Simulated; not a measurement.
# CuCl (model cell, started as CsCl type): following an unstable mode

Wanted: the energy along a soft mode of CuCl (model cell, started as CsCl type) and the structure at the end.

Program: an electronic-structure code. Level of theory: DFT PBEsol, scalar-relativistic, plane waves, PAW; PAW set soft_1. Results are calculated unless marked as measured.

The structure was built from a prototype and need not be the compound's stable phase.

### Step 1. The structure

The structure is cubic, space group Pm-3m (No. 221). Conventional cell: a = 3.115 Å, b = 3.115 Å, c = 3.115 Å, α = 90.00°, β = 90.00°, γ = 90.00°. Cu has 8 Cl at 2.70 Å nearest. Nearest to Cl lie 8 Cu at 2.70 Å. Farther neighbours and most contacts between anions are not listed.

### Step 2. Response at finite wavevector

The cell comes from relaxations at this level that are not shown. Stability and thermal properties need the whole zone. Linear response on a 4×4×4 q mesh gives force constants as far as a supercell of that size would.

Contents of input.yaml:

```yaml
crystal:
  lattice:
    - [3.1145249503, 0.0, 0.0]
    - [0.0, 3.1145249503, 0.0]
    - [0.0, 0.0, 3.1145249503]
  atoms:
    - { symbol: Cu, position: [0.0, 0.0, 0.0] }
    - { symbol: Cl, position: [0.5, 0.5, 0.5] }
kpoints:
  mp_grid: { grid: [16, 16, 16] }
hamiltonian:
  xc: pbesol
  pseudopotentials: { kind: paw, paw: { folder: soft_1 }, xc_functional: pbe }
scf:
  occupations: { method: methfessel_paxton, width: 0.2 }
output:
  eigenvalues: true
phonons:
  method: dfpt
  qmesh: [4, 4, 4]
  temperatures: { t_max: 1000, t_step: 50 }
  qpath:
    path:
      - [[0.0, 0.0, 0.0], [0.0, 0.5, 0.0], [0.5, 0.5, 0.0], [0.0, 0.0, 0.0], [0.5, 0.5, 0.5], [0.0, 0.5, 0.0]]
      - [[0.5, 0.5, 0.5], [0.5, 0.5, 0.0]]
    npoints: 10
```

Started as:

```sh
> dft run input.yaml --threads 4 --pin off --max-ram 10240MiB --backend cpu --events-out ev --progress --plain --runs-dir out
```

Numbers of over 12 decimals in the logs are rounded to 6 here.

Output:

```text
Engine: dft, aarch64-unknown-linux-gnu
Pseudopotentials: kind: paw
Pseudopotential: Cu, paw, valence charge 19, recommended cutoff 420 eV (normal), soft_1/Cu.paw
Pseudopotential: Cl, paw, valence charge 7, recommended cutoff 420 eV (normal), soft_1/Cl.paw
Functional definition: PBEsol
  exchange = pbesol_x
  correlation = pbesol_c
Crystal: 2 atoms, lattice volume = 30.212 Å³
Basis set: ecut = 420 eV, 619 PW (Γ), exchange–correlation on 48×48×48 points (8 copies of the dense FFT grid, shifted against one another)
Bands: 17, of which v1, the nominal top of the filled ones, is band 13 counted from 1 (12 counted from 0)
Symmetry: 48 space group operations
k-points: 165 of 4096
Non-local potential: Cu, projectors of the file, l = 0: 3, l = 1: 2, l = 2: 3, l = 3: 1
Non-local potential: Cl, projectors of the file, l = 0: 2, l = 1: 2, l = 2: 1
PAW form: soft (Blöchl's): semilocal exchange-correlation on the pseudo side does not see the compensation charge
PAW frozen core: Cu, regenerated for the run's functional, and the local potential with it (the file was generated under x = pbe(κ = 0.804, μ = 0.219515), c = pbe(β = 0.066725))
PAW frozen core: Cl, regenerated for the run's functional, and the local potential with it (the file was generated under x = pbe(κ = 0.804, μ = 0.219515), c = pbe(β = 0.066725))
PAW one-centre angular grid: Cu, 590 points (default); XC on 64 Gauss nodes
PAW one-centre angular grid: Cl, 110 points (default); XC on 64 Gauss nodes
Initial density: superposition of atomic densities (chi_scale 0.1, normalization cell, long waves kept (reshape's long-wave potential 0.00 eV rms))
Initial wavefunctions: pseudopotential atomic-orbital guess
Functional: x = pbesol(κ = 0.804, μ = 0.123457), c = pbesol(β = 0.046)
SCF iter   1: F=—  HF=-7650.209944 eV  |F-HF|=—  |Δ(HF+E_count)|=         —  Δρ=1.08e-1  dr2=2.93e0  ethr=3.10e-3  ⟨swp⟩=5.3  Hψ=13221  notcnv=0
preconditioner: auto → none  [insulator: Δε(μ)=0.307 eV  Ē_g=11.585 eV  σ=0.200 eV  W_gap=0.60  n_scr=6 (ndim 8)  ℏωp=28.7 eV  f_vac=0.000  D(μ)=0.20/eV (n_scr^D=0)  ε∞_Penn≈7.1]
SCF iter   2: F=—  HF=-7650.553767 eV  |F-HF|=—  |Δ(HF+E_count)|=   3.44e-1  S|Δr|=    0.00e0  Δρ=1.93e-1  dr2=6.76e0  ethr=3.10e-3  ⟨swp⟩=3.2  Hψ=7658  notcnv=0  recentre
SCF iter   3: F=—  HF=-7649.503737 eV  |F-HF|=—  |Δ(HF+E_count)|=    1.05e0  S|Δr|=    0.00e0  Δρ=2.90e-2  dr2=2.27e-1  ethr=3.10e-3  ⟨swp⟩=2.3  Hψ=6924  notcnv=0
SCF iter   4: F=—  HF=-7649.468164 eV  |F-HF|=—  |Δ(HF+E_count)|=   3.56e-2  S|Δr|=    0.00e0  Δρ=1.33e-2  dr2=2.02e-2  ethr=8.72e-4  ⟨swp⟩=2.0  Hψ=5345  notcnv=0
SCF iter   5: F=—  HF=-7649.477647 eV  |F-HF|=—  |Δ(HF+E_count)|=   9.48e-3  S|Δr|=    0.00e0  Δρ=2.00e-3  dr2=1.97e-4  ethr=7.77e-5  ⟨swp⟩=2.0  Hψ=4610  notcnv=0
SCF iter   6: F=—  HF=-7649.478556 eV  |F-HF|=—  |Δ(HF+E_count)|=   9.09e-4  S|Δr|=    0.00e0  Δρ=3.02e-4  dr2=4.96e-6  ethr=7.58e-7  ⟨swp⟩=2.0  Hψ=4951  notcnv=0
SCF iter   7: F=—  HF=-7649.478579 eV  |F-HF|=—  |Δ(HF+E_count)|=   2.30e-5  S|Δr|=    0.00e0  Δρ=9.56e-5  dr2=2.23e-6  ethr=1.91e-8  ⟨swp⟩=2.0  Hψ=4951  notcnv=0
SCF iter   8: F=—  HF=-7649.478578 eV  |F-HF|=—  |Δ(HF+E_count)|=   5.11e-7  S|Δr|=    0.00e0  Δρ=5.49e-5  dr2=6.16e-7  ethr=8.58e-9  ⟨swp⟩=2.2  Hψ=3311  notcnv=0
SCF iter   9: F=—  HF=-7649.478578 eV  |F-HF|=—  |Δ(HF+E_count)|=   1.18e-7  S|Δr|=    0.00e0  Δρ=5.40e-6  dr2=5.31e-9  ethr=2.37e-9  ⟨swp⟩=2.0  Hψ=3563  notcnv=0
SCF iter  10: F=—  HF=-7649.478578 eV  |F-HF|=—  |Δ(HF+E_count)|=  5.57e-10  S|Δr|=    0.00e0  Δρ=4.36e-7  dr2=3.57e-11  ethr=2.04e-11  ⟨swp⟩=2.3  Hψ=3910  notcnv=0
SCF iter  11: F=-7649.478578 eV  HF=-7649.478578 eV  |F-HF|=2.73e-12  |Δ(HF+E_count)|=  4.55e-12  S|Δr|=    0.00e0  Δρ=3.27e-8  dr2=3.60e-13  ethr=1.00e-12  ⟨swp⟩=5.8  Hψ=11827  notcnv=0
SCF 1 converged in 11 iterations: F = -7649.478578 eV  dr2 = 3.60e-13
  greatest PAW one-centre occupation: 1.000 electrons in one spin orbital (limit 2), on the Cu atom at site 0 (counted from 0), in its partial waves of l = 0
Initial density: read from a saved state, or passed on in memory by an earlier SCF of this step, an earlier step, the calling program or the single point that the run made first
iter 1 solved again at ethr=6.77e-7 eV; its pass at ethr=3.10e-3 eV (dr2=1.76e-4 eV) is discarded
SCF iter   1: F=—  HF=-7649.478579 eV  |F-HF|=—  |Δ(HF+E_count)|=         —  Δρ=2.09e-6  dr2=8.21e-10  ethr=6.77e-7  ⟨swp⟩=3.6  Hψ=21237  notcnv=0
eigensolver tolerance schedule: the retry pair's looser diagonalisation over-reported the residual by 214442.05 of it (diagonalisation noise at an unbounded share of the residual, at the tolerance the schedule requests for it); recorded, not acted on — ethr = c·dr2/N_el stays at c = 1.0e-1
preconditioner: auto → none  [insulator: Δε(μ)=0.270 eV  Ē_g=10.659 eV  σ=0.200 eV  W_gap=0.66  n_scr=6 (ndim 8)  ℏωp=28.7 eV  f_vac=0.000  D(μ)=0.62/eV (n_scr^D=0)  ε∞_Penn≈8.2]
SCF iter   2: F=—  HF=-7649.478578 eV  |F-HF|=—  |Δ(HF+E_count)|=   5.99e-7  S|Δr|=    0.00e0  Δρ=2.06e-6  dr2=7.40e-10  ethr=3.16e-12  ⟨swp⟩=3.3  Hψ=6645  notcnv=0
SCF iter   3: F=—  HF=-7649.478578 eV  |F-HF|=—  |Δ(HF+E_count)|=  1.22e-10  S|Δr|=    0.00e0  Δρ=9.43e-7  dr2=1.66e-10  ethr=2.85e-12  ⟨swp⟩=1.8  Hψ=3342  notcnv=0
SCF iter   4: F=—  HF=-7649.478578 eV  |F-HF|=—  |Δ(HF+E_count)|=  2.18e-11  S|Δr|=    0.00e0  Δρ=5.38e-7  dr2=5.59e-11  ethr=1.00e-12  ⟨swp⟩=1.0  Hψ=2805  notcnv=0
SCF iter   5: F=—  HF=-7649.478578 eV  |F-HF|=—  |Δ(HF+E_count)|=  1.82e-12  S|Δr|=    0.00e0  Δρ=4.02e-7  dr2=3.13e-11  ethr=1.00e-12  ⟨swp⟩=1.0  Hψ=2805  notcnv=0
SCF iter   6: F=-7649.478578 eV  HF=-7649.478578 eV  |F-HF|=5.46e-12  |Δ(HF+E_count)|=  7.28e-12  S|Δr|=    0.00e0  Δρ=1.31e-7  dr2=3.48e-12  ethr=1.00e-12  ⟨swp⟩=1.1  Hψ=6289  notcnv=0
SCF 2 converged in 6 iterations: F = -7649.478578 eV  dr2 = 3.48e-12
phonons: the bands overlap, so this run is a metal and interpolates without the dipole-dipole term. If the crystal is really an insulator or semiconductor, its LO-TO splitting is missing
NSCF: frozen V_eff on 165 k-points
WARN: eigensolver did not converge (k=134): 1 band(s) unlocked after 20 sweeps at ethr=1.14e-12 eV (storage-precision floor; scheduled 1.00e-12 eV) (lowest unlocked band 16, counted from 0; max residual 1.90e-6 eV among the unlocked bands, 1.90e-6 eV over every band; other slots of this pass that fall short are told together in one closing line; warning suppressed until the next SCF loop or pass starts)
NSCF: frozen V_eff on 405 k-points
DFPT response loops at q = (0, 0, 0) (fractional): preconditioner auto → Kerker (q_TF=auto, 2.661 Å⁻¹) (partly filled bands, converged f_vac=0.000); β = 1.00, the filter's whole step (`scf.mixing.beta` (0.50) is not read by the response loops under this deck's `scf.mixing.preconditioner`; to damp them name `kerker` or `kerker_dos`, under which they read `scf.mixing.beta`, and type it under 1.00, their step now; both keys bind the ground state too); Broyden in place of MSR1
NSCF: frozen V_eff on 2592 k-points
DFPT response loops at q = (0, 0, 0.25) (fractional): mixed as the last ones told, above
NSCF: frozen V_eff on 1458 k-points
DFPT response loops at q = (0, 0, -0.5) (fractional): mixed as the last ones told, above
NSCF: frozen V_eff on 4608 k-points
DFPT response loops at q = (0, 0.25, 0.25) (fractional): mixed as the last ones told, above
NSCF: frozen V_eff on 2592 k-points
DFPT response loops at q = (0, 0.25, -0.5) (fractional): mixed as the last ones told, above
NSCF: frozen V_eff on 1458 k-points
DFPT response loops at q = (0, -0.5, -0.5) (fractional): mixed as the last ones told, above
NSCF: frozen V_eff on 4352 k-points
DFPT response loops at q = (0.25, 0.25, 0.25) (fractional): mixed as the last ones told, above
NSCF: frozen V_eff on 4608 k-points
DFPT response loops at q = (0.25, 0.25, -0.5) (fractional): mixed as the last ones told, above
NSCF: frozen V_eff on 2592 k-points
DFPT response loops at q = (0.25, -0.5, -0.5) (fractional): mixed as the last ones told, above
NSCF: frozen V_eff on 810 k-points
DFPT response loops at q = (-0.5, -0.5, -0.5) (fractional): mixed as the last ones told, above
SCF converged after 11 iterations
Stability not checked: this state was not tested for a lower state beside it, because cold or Methfessel-Paxton smearing, or corrected tetrahedra, fill the levels in a way that the test cannot read (fill_not_monotonic; see scf.lower_state_search)
Free energy (F): -7649.478578 eV
Harris-Foulkes:  -7649.478578 eV  (|F-HF|=2.73e-12)
Internal energy: -7649.486757 eV  (E = F + TS)
E sigma→0 (E₀):  -7649.480623 eV
Entropy (-TS):   0.008179 eV (4.090 meV/atom)
Fermi energy:    10.454871 eV
--- Per-component energies (eV) ---
  E_band       = -429.267690
  E_kinetic    = 411.491956
  E_local      = -5615.993489  (includes V_loc(G=0)·N_el)
  E_nonlocal   = 942.265356
  E_hartree    = 2398.672610
  E_xc         = -172.274885
  E_vxc        = -201.428047  (∫ρ·V_xc dr)
  E_paw        = -2431.642750  (= ΣΔE_a)
  E_vpaw       = -762.949920  (= ΣTr[D̂ρ^β])
  E_aug_tail   = 0.001192  (compensation charges beyond the density's cutoff)
  E_ewald      = -3182.291383
  E_core_change = 0.284635  (= ΣΔE_core)
  E_smearing   = 0.008179  (= −TS)
  E_closure    = 0.000000  (closes the sum)
  Σ components = -7649.478578   (vs F -7649.478578, Δ=0.00e0)
--- Band table (eV; the first three rows and the last of 165) ---
  k-point 0: bands = [... 9 lower, 8.3932, 9.3585, 9.3585, 9.3585, 10.4143, 18.0497, 18.0497, 24.4468]
  k-point 1: bands = [... 9 lower, 8.5301, 9.3606, 9.3983, 9.3983, 10.6961, 18.0673, 18.1635, 23.9283]
  k-point 2: bands = [... 9 lower, 8.7015, 9.3668, 9.5106, 9.5106, 11.2947, 18.1184, 18.4422, 22.9981]
  k-point 164: bands = [... 9 lower, 9.6339, 10.3570, 10.3570, 10.3570, 13.2195, 13.2195, 13.2195, 16.2056]
--- Phonons (Γ-DFPT): 2 representative perturbations + reference (Σ response iterations 6) ---
  ASR residual: 2.308e-5 → 0.000e0 eV/Å²; symmetrization residual: 1.816e-7 eV/Å²
  ASR residual per site (eV/Å²): 2.31e-5 2.27e-5
  Γ frequencies (cm⁻¹): -82.45 -82.45 -82.45 0.00 0.00 0.00
--- Phonons (arbitrary-q DFPT): 10 irreducible q on the 4×4×4 mesh ---
  q = [0.0000, 0.0000, 0.0000] (star 1, of the zone-centre solve; hermiticity 6.38e-7, symmetrization 3.03e-12): -82.45 -82.45 -82.45 -0.00 0.00 0.00
  q = [0.0000, 0.0000, 0.2500] (star 6, 4 solved perturbations in 4032 linear systems a pass and spin channel, the states on 1296 of 4096 k-point pairs; hermiticity 1.27e-6, symmetrization 1.03e-12): -124.48 -124.48 -42.81 -42.81 67.37 201.95
  q = [0.0000, 0.0000, -0.5000] (star 3, 4 solved perturbations in 2268 linear systems a pass and spin channel, the states on 729 of 4096 k-point pairs; hermiticity 5.80e-14, symmetrization 7.47e-13): -167.76 -167.76 -43.79 -43.79 74.79 269.56
  q = [0.0000, 0.2500, 0.2500] (star 12, 4 solved perturbations in 7056 linear systems a pass and spin channel, the states on 2304 of 4096 k-point pairs; hermiticity 2.13e-6, symmetrization 1.62e-13): -156.68 -55.25 -52.02 44.96 172.29 187.67
  q = [0.0000, 0.2500, -0.5000] (star 12, 6 solved perturbations on 1296 of 4096 k-point pairs; hermiticity 6.55e-7, symmetrization 9.24e-14): -188.49 -59.57 -51.47 13.70 148.20 257.17
  q = [0.0000, -0.5000, -0.5000] (star 3, 4 solved perturbations in 2268 linear systems a pass and spin channel, the states on 729 of 4096 k-point pairs; hermiticity 9.32e-7, symmetrization 7.21e-14): -209.31 -69.91 -59.65 -59.65 240.65 240.65
  q = [0.2500, 0.2500, 0.2500] (star 8, 2 solved perturbations on 2176 of 4096 k-point pairs; hermiticity 1.15e-6, symmetrization 1.07e-12): -51.20 -51.20 -24.99 140.66 140.66 172.10
  q = [0.2500, 0.2500, -0.5000] (star 12, 4 solved perturbations in 7056 linear systems a pass and spin channel, the states on 2304 of 4096 k-point pairs; hermiticity 7.58e-7, symmetrization 4.53e-13): -62.84 -46.31 -42.00 88.27 125.22 242.51
  q = [0.2500, -0.5000, -0.5000] (star 6, 4 solved perturbations in 4032 linear systems a pass and spin channel, the states on 1296 of 4096 k-point pairs; hermiticity 1.34e-6, symmetrization 3.24e-13): -60.13 -56.91 -56.91 -10.43 220.37 220.37
  q = [-0.5000, -0.5000, -0.5000] (star 1, 2 solved perturbations on 405 of 4096 k-point pairs; hermiticity 3.32e-13, symmetrization 1.75e-12): -52.59 -52.59 -52.59 190.38 190.38 190.38
  sum rule: each row above includes the acoustic sum rule's correction from the zone centre's row sums; it moved no ω² by more than (0.42 cm⁻¹)²
  mesh force constants: q→R imaginary residual 6.42e-19; ASR residual 2.308e-5 → 0.000e0 eV/Å²; symmetrization residual 1.776e-15 eV/Å²
  interpolated dispersion: 62 rows × 6 modes
  density of states and harmonic sums: on the 20×20×20 q-mesh, interpolated from the force constants of a 4×4×4 supercell (no non-analytic term)
  largest difference from the sums on the solved wave vectors: F 2.14e-2 eV, S 3.36e-5 and C_V 1.21e-5 eV/K
  zero-point energy: 0.024384 eV/cell   skipped modes (ω ≤ 0): 1000, of them read as no rigid motion or as one in doubt: 997 (3.469e0 modes/cell left out, lowest -209.31 cm⁻¹)   left out of the sums: 5.78e-1 of the cell's modes: C_V's classical limit lies that fraction below 3 k_B per atom; for a crystal, a wire or a layer, F and S can be off by more, and a phonons.interpolated_qmesh denser along its periods is the remedy for the sampling
```

The job ended after 7.9 min (4 threads of Arm Neoverse V1, shared host; peak memory 2.8 GiB; 31 min of CPU time).

In the SCF lines HF is the Harris–Foulkes energy and dr2 the Hartree energy of the density residual, in eV; the loop may stop once dr2 is under the threshold and the program's other checks hold. Hψ counts applications of the Hamiltonian.

This step gave:

```yaml
volume_per_atom: 15.11 Å³
gap_on_the_k_mesh: 0 eV
sum_rule_residual_before_enforcement: 2.31e-5 eV/Å²
lowest_frequency_on_the_path: -209.3 cm⁻¹
point_group: m-3m
highest_frequency_on_the_path_or_at_a_solved_wavevector: 269.6 cm⁻¹
highest_optical_mode_at_the_zone_centre_no_lo_to_term: -82.45 cm⁻¹
lowest_optical_zone_centre_mode: -82.45 cm⁻¹
lowest_mode_on_the_q_mesh_acoustic_modes_at_gamma_apart: -209.3 cm⁻¹
```

Frequencies (cm⁻¹) solved at each irreducible wavevector; negative means imaginary. Frequencies by wavevector, by row:

| q in reciprocal lattice units | star | mode 1 | mode 2 | mode 3 | mode 4 | mode 5 | mode 6 |
| --- | --- | --- | --- | --- | --- | --- | --- |
| 0 0 0 | 1 | -82.5 | -82.5 | -82.5 | 0 | 0 | 0 |
| 0 0 0.25 | 6 | -124.5 | -124.5 | -42.8 | -42.8 | 67.4 | 201.9 |
| 0 0 -0.5 | 3 | -167.8 | -167.8 | -43.8 | -43.8 | 74.8 | 269.6 |
| 0 0.25 0.25 | 12 | -156.7 | -55.2 | -52 | 45 | 172.3 | 187.7 |
| 0 0.25 -0.5 | 12 | -188.5 | -59.6 | -51.5 | 13.7 | 148.2 | 257.2 |
| 0 -0.5 -0.5 | 3 | -209.3 | -69.9 | -59.6 | -59.6 | 240.7 | 240.7 |
| 0.25 0.25 0.25 | 8 | -51.2 | -51.2 | -25 | 140.7 | 140.7 | 172.1 |
| 0.25 0.25 -0.5 | 12 | -62.8 | -46.3 | -42 | 88.3 | 125.2 | 242.5 |
| 0.25 -0.5 -0.5 | 6 | -60.1 | -56.9 | -56.9 | -10.4 | 220.4 | 220.4 |
| -0.5 -0.5 -0.5 | 1 | -52.6 | -52.6 | -52.6 | 190.4 | 190.4 | 190.4 |

Interpolated from a 4×4×4 q mesh. Phonon branches along the path, in cm⁻¹:

```csv
point,branch 1,branch 2,branch 3,branch 4,branch 5,branch 6
Γ,-82,-82,-82,0,0,0
halfway,-124,-124,-43,-43,67,202
X,-168,-168,-44,-44,75,270
halfway,-188,-60,-52,14,148,257
M,-209,-70,-60,-60,241,241
halfway,-157,-55,-52,45,172,188
Γ,-82,-82,-82,0,0,0
halfway,-51,-51,-25,141,141,172
R,-53,-53,-53,190,190,190
halfway,-63,-46,-42,88,125,242
X,-168,-168,-44,-44,75,270
jump to R,-53,-53,-53,190,190,190
halfway,-60,-57,-57,-10,220,220
M,-209,-70,-60,-60,241,241
```

The phonon branches as a text plot (rows in cm⁻¹):

```
    260 |      ******                                *****
    240 |     *      *****                         **         ***
    220 |    *       **   *                       *         **
    200 |   *              **              *******        **
    180 |           *        *          ******  ***       *
    160 |                     *          **       **
    140 |                     *        **          *       *
    120 |  *                   *     ***            *
    100 |          *           *                            *
     80 | *  *****                   **             **  **
     60 |   *     *             *   *                  *
     40 |* *       *       *****    ***               *
     20 |                        * **  *
      0 |                         *
    -20 |**               *     **      *                    *
    -40 | ************   *    ***    **  **        *******
    -60 |*        ************  ** **  *****************  *******
    -80 |**       *    *         ***                  *
   -100 |  *                    *                     *
   -120 |   *                  *
   -139 |    *                *                        *
   -159 |     ****           *                          **    *
   -179 |         **       **                                  *
   -199 |           *******                                     *
         Γ      X      M          Γ            R        X|R     M
```

Symmetry leaves 10 wavevectors to solve. The lowest mode among them, the acoustic zeros apart, lies at q = (0, -0.5, -0.5) and is imaginary, 209.3i cm⁻¹, so the energy falls along it.

### Step 3. The mode frozen in, largest atomic shift 0 Å

The mode followed lies at q = (0, 0.25, -0.5) with frequency 188.5i cm⁻¹, one of the unstable modes though not the softest. At small amplitude the distorted cell has space group no. 67 by a symmetry search on the positions. The undistorted cell that holds it gives the zero of energy on the same k mesh.

System of this step: CuCl (model cell, started as CsCl type). The structure is cubic, space group Pm-3m (No. 221). Conventional cell: a = 3.115 Å, b = 3.115 Å, c = 3.115 Å, α = 90.00°, β = 90.00°, γ = 90.00°. Cu has 8 Cl at 2.70 Å nearest. Nearest to Cl lie 8 Cu at 2.70 Å. Farther neighbours and most contacts between anions are not listed.

input.yaml, the sections that differ from step 2:

```yaml
crystal:
  lattice:
    - [-3.1145249503, 0.0, 0.0]
    - [0.0, 0.0, -6.2290499006]
    - [0.0, -6.2290499006, -3.1145249503]
  atoms:
    - { symbol: Cu, position: [1.0, 0.25, 0.5] }
    - { symbol: Cu, position: [1.0, 0.75, 0.5] }
    - { symbol: Cu, position: [1.0, 0.0, 1.0] }
    - { symbol: Cu, position: [1.0, 0.5, 1.0] }
    - { symbol: Cl, position: [0.5, 0.625, 0.25] }
    - { symbol: Cl, position: [0.5, 0.125, 0.25] }
    - { symbol: Cl, position: [0.5, 0.375, 0.75] }
    - { symbol: Cl, position: [0.5, 0.875, 0.75] }
kpoints:
  mp_grid: { grid: [12, 6, 6] }
output:
  forces: true
  stress: true
  eigenvalues: true
# hamiltonian, scf: as in step 2
# phonons: removed
```

Output:

```text
[...]
Crystal: 8 atoms, lattice volume = 120.847 Å³
Basis set: ecut = 420 eV, 2381 PW (Γ), exchange–correlation on 48×90×96 points (8 copies of the dense FFT grid, shifted against one another)
Bands: 63, of which v1, the nominal top of the filled ones, is band 52 counted from 1 (51 counted from 0)
Symmetry: 32 space group operations
[...]
k-points: 91 of 432
[...]
k-point 0: bands = [... 48 lower, 10.0132, 10.0132, 10.4142, 10.4253, 10.4254, 13.3390, 13.3390, 14.6737, ... 4 higher]
  k-point 1: bands = [... 48 lower, 9.7910, 10.2395, 10.3472, 10.3472, 10.8785, 12.3945, 14.1457, 14.4893, ... 4 higher]
  k-point 2: bands = [... 48 lower, 10.1417, 10.1418, 10.1944, 10.3785, 11.7269, 11.8123, 13.3469, 15.0675, ... 4 higher]
  k-point 90: bands = [... 48 lower, 10.0627, 10.1728, 10.3307, 10.3323, 12.0787, 13.2280, 13.3517, 13.5060, ... 4 higher]
[key lines of the parts left out:]
SCF converged after 10 iterations
Free energy (F): -30597.914663 eV
Fermi energy:    10.454541 eV
P = ⅓ Tr σ = 0.0073 GPa (0.073 kbar)
```

It took 12 s on 4 threads; peak memory 0.8 GiB.

This step gave:

```
pressure                         : 0.007344 GPa
energy from the undistorted cell : 0 meV/atom
```

The run ends at a pressure of 0.01 GPa.

(Continued in part 2 of 3.)

[Logs are printed without paths, hosts, clocks, repeated set-up lines and the standing remarks that a program may print on its own settings, such as how far it seeks lower states.]

[Hosts, paths, dates, database ids (printed as entryN), source tags and the programs' standing remarks are cut or masked in the printed files.]
